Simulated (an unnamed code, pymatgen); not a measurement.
**Mg2CoS4, a series: the S site 3 moved along a free direction**

Space group C2/m (no. 12), a = 11.5867 Å, b = 3.6281 Å, c = 6.3963 Å, β = 117.47°.

| site | atom | x | y | z |
| --- | --- | --- | --- | --- |
| 2a | Co | 0 | 0 | 0 |
| 4i | S | 0.6302 | 0 | 0.9992 |
| 4i | S | 0.9047 | 0 | 0.6033 |
| 4i | Mg | 0.7049 | 0 | 0.6831 |

A made-up structure: cell and coordinates come from a PBE relaxation of a made-up starting structure.

The pattern is calculated, not measured: kinematic powder X-ray diffraction, neutral independent atoms without anomalous dispersion, Lorentz-polarisation factor of an unpolarised beam without monochromator (pymatgen; isotropic B of 1.33 Å² (Co), 1.28 Å² (S) and 1.71 Å² (Mg)).

Radiation: X-rays of λ = 0.4592 Å; lines of intensity 0.1 or more. Sites are counted in the order of the table. The series: the S site 3 moved along a free direction, symmetry kept. The site goes to (0.9039, 0.0000, 0.6101); (0.9017, 0.0000, 0.6305) at the smallest and largest shift.

Line positions don't change along the series; relative intensities do.

```csv
2θ (°),hkl,shift (Å) = 0,0.048,0.1922
4.64,001,66.9,72.5,72.6
5.08,2 0 -1,84.5,94.7,100.0
5.12,200,26.8,26.3,19.3
7.70,110,42.7,43.0,34.2
8.28,2 0 -2,14.4,12.6,7.2
8.35,201,9.5,9.1,6.3
8.36,1 1 -1,21.1,24.3,28.2
9.09,4 0 -1,37.8,38.5,30.8
9.28,002,49.8,45.6,26.2
9.58,111,56.2,56.7,44.9
10.02,3 1 -1,87.6,92.2,82.4
10.17,4 0 -2,35.1,33.0,19.7
10.25,400,2.6,2.8,2.7
10.58,310,100.0,100.0,78.0
11.12,1 1 -2,4.1,5.8,9.6
11.50,3 1 -2,9.5,9.6,9.1
12.43,2 0 -3,13.1,13.1,8.6
12.51,202,27.7,27.8,21.1
12.91,311,29.5,28.9,21.1
12.95,4 0 -3,1.2,0.6,<0.1
12.95,112,36.8,35.0,22.4
13.07,401,2.3,2.5,2.5
13.56,5 1 -1,83.3,82.4,61.2
13.83,6 0 -2,16.7,19.0,20.5
13.88,6 0 -1,3.5,3.1,1.4
13.92,5 1 -2,23.0,26.4,30.5
13.94,003,44.4,48.5,46.8
```

Among lines that reach an intensity of 2 and stay in both lists, at shift (Å) = 0.1922 1 1 -2 rises most in proportion (4.1 to 9.6) and 6 0 -1 falls most (3.5 to 1.4). Each list is scaled to its own strongest line, so a change of that line moves all others; ratios of lines are what counts.

Q: Read shift (Å) from I(1 1 -2) = 7.35, I(6 0 -1) = 2.50.

The ratio I(1 1 -2)/I(6 0 -1) runs 1.144 at 0, 1.871 at 0.048, 6.821 at 0.1922. The sample's 2.940 interpolates to 0.098 on a logarithmic scale of the ratio; the value used was 0.0961.

Measured cost of this study's runs, whether or not they are used above (Mg2CoS4), all on 4 threads of Arm Neoverse V2, shared host:

| program | run | level | atoms | k-mesh | cutoff | runs | wall time |
| --- | --- | --- | --- | --- | --- | --- | --- |
| pymatgen | X-ray powder pattern | – | – | – | – | 4 | 1.2 to 1.3 s each |
| unnamed code | cell relaxation | PBE, spin-polarised | 7 | 8×8×5 | 420 eV | 1 | 2.5 min |

[Logs are printed without paths, hosts, clocks, repeated set-up lines and the standing remarks that a program may print on its own settings, such as how far it seeks lower states.]

[A formula made up here can match a known compound.]
